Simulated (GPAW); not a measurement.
# Calculated records

```xyz
11
Lattice="9.000 0.000 0.000 0.000 9.000 0.000 0.000 0.000 29.700" Properties=species:S:1:pos:R:3 subject="An In chain with a Pt atom bridging one bond: transmission at several levels" method="GPAW LCAO, PAW setups; Landauer transmission from Green's functions with principal layers (ASE), zero bias (and 1 further level or step)" program="GPAW 26.7.0" settings_of_one_run="DZP basis, PBE, grid spacing 0.2 Å, smearing width 0.1 eV, energies (-2, 2, 0.05) eV, broadening 0.0001 eV, 1×1×3 SCF mesh, 13 k-points along the leads, period 8.85 Å, temperature 300 K, bias (0.1, 0.2, 0.5, 1, 1.5, 2) V" cost="6 runs, 3.9 min in all on 1 thread of Arm Neoverse V2, shared host (the runs of this entry)" notes="The geometry was built from estimated bond lengths and not relaxed, so the numbers describe this model structure. The run had no spin polarisation, so a magnetic state, which chains and small molecules with open shells often have, wasn’t tested. Spin-orbit coupling is left out, which matters for the heavy atoms here. The currents use the zero-bias T(E) throughout, which holds only while the bias is small against the distance to the nearest feature." conductance="1.14 G₀" transmission_at_the_fermi_level_mean_of_the_spins="1.15"
In    4.500    4.500    1.475
In    4.500    4.500    4.425
In    4.500    4.500    7.375
In    4.500    4.500   10.325
In    4.500    4.500   13.275
Pt    6.606    4.500   14.850
In    4.500    4.500   16.425
In    4.500    4.500   19.375
In    4.500    4.500   22.325
In    4.500    4.500   25.275
In    4.500    4.500   28.225
```

[Logs are printed without paths, hosts, clocks, repeated set-up lines and the standing remarks that a program may print on its own settings, such as how far it seeks lower states.]

[Hosts, paths, dates, database ids (printed as entryN), source tags and the programs' standing remarks are cut or masked in the printed files.]
